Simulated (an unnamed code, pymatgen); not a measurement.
# Indexing a powder pattern

A single-phase powder gives the lines below with Cu Kα (mean) X-rays, λ = 1.54184 Å. Its formula is Sn2VBe3.

The pattern is calculated, not measured: kinematic powder X-ray diffraction, neutral independent atoms without anomalous dispersion, Lorentz-polarisation factor of an unpolarised beam without monochromator (pymatgen; no thermal factor). The library's third form-factor coefficient of Sn was corrected from 2.118 to 2.78. In this Laue class inequivalent planes fall at the same angle; a line is named by one strong member, which may differ between radiations. Listed are lines of intensity 0.1 or more between 5° and 80°, the first 20.

| 2θ (°) | I |
| --- | --- |
| 22.102 | 69.2 |
| 22.195 | 48.1 |
| 25.657 | 3.6 |
| 36.542 | 45.7 |
| 36.659 | 100.0 |
| 43.119 | 31.7 |
| 43.221 | 88.0 |
| 43.273 | 13.2 |
| 45.085 | 2.6 |
| 45.283 | 2.1 |
| 52.726 | 12.2 |
| 57.726 | 6.4 |
| 57.850 | 10.0 |
| 57.974 | 7.5 |
| 59.452 | 3.9 |
| 59.615 | 0.6 |
| 65.701 | 16.4 |
| 65.932 | 16.1 |
| 66.009 | 16.8 |
| 70.207 | 0.5 |

**Task.** Index the lines, give the cell and say what the absences tell of the space group.

A cell with hexagonal axes accounts for every line: 1/d² = 4(h² + hk + k²)/(3a²) + l²/c². Least squares over the listed lines gives 4/(3a²) = 0.055470 and 1/c² = 0.006869 Å⁻².

| 2θ (°) | 1/d² obs | hkl | 1/d² calc |
| --- | --- | --- | --- |
| 22.102 | 0.06182 | 003 | 0.06182 |
| 22.195 | 0.06234 | 101 | 0.06234 |
| 25.657 | 0.08295 | 012 | 0.08295 |
| 36.542 | 0.16538 | 104 | 0.16538 |
| 36.659 | 0.16641 | 110 | 0.16641 |
| 43.119 | 0.22721 | 015 | 0.22720 |
| 43.221 | 0.22823 | 113 | 0.22823 |
| 43.273 | 0.22875 | 021 | 0.22875 |
| 45.085 | 0.24729 | 006 | 0.24730 |
| 45.283 | 0.24936 | 202 | 0.24936 |
| 52.726 | 0.33179 | 024 | 0.33179 |
| 57.726 | 0.39207 | 107 | 0.39207 |
| 57.850 | 0.39361 | 205 | 0.39361 |
| 57.974 | 0.39516 | 211 | 0.39516 |
| 59.452 | 0.41370 | 116 | 0.41371 |
| 59.615 | 0.41576 | 122 | 0.41577 |
| 65.701 | 0.49511 | 018 | 0.49511 |
| 65.932 | 0.49820 | 214 | 0.49820 |
| 66.009 | 0.49923 | 300 | 0.49923 |
| 70.207 | 0.55642 | 009 | 0.55642 |

Cell: a = 4.9028 Å, c = 12.0654 Å; volume 251.2 Å³.

All indices obey -h+k+l=3n, so the lattice is rhombohedrally centred (R). The space group sets no further condition on zones or rows. Absences alone leave R3, R-3, R32, R3m and R-3m; intensities must choose among them.

In the model, 3 formula units of Sn2VBe3 fill the cell, 14.0 Å³ a site, density 6.26 g/cm³.

The pattern was computed from this structure, Sn2VBe3, R-3m (no. 166):

```
site  atom    x    y       z  occupancy
  6c  Sn/V  2/3  1/3  0.7041  0.99/0.01
  3a  V/Sn    0    0       0  0.98/0.02
  9d    Be  1/6  1/3     5/6          1
```

A made-up structure: cell and coordinates come from a PBEsol relaxation of a made-up starting structure. For this simulation it was changed by hand, without relaxation: 0.02 of the V on site 2 is exchanged with Sn of site 1.

Measured cost of the runs behind these results (Be3VSn2), all on 4 threads of Intel Xeon at 2.60GHz (Ice Lake), shared host:

| program | run | level | atoms | k-mesh | cutoff | wall time |
| --- | --- | --- | --- | --- | --- | --- |
| pymatgen | X-ray powder pattern | – | – | – | – | 1.2 s |
| unnamed code | cell relaxation | PBEsol, spin-polarised | 6 | 7×7×7 | 420 eV | 19 s |

[Logs are printed without paths, hosts, clocks, repeated set-up lines and the standing remarks that a program may print on its own settings, such as how far it seeks lower states.]

[A formula made up here can match a known compound.]
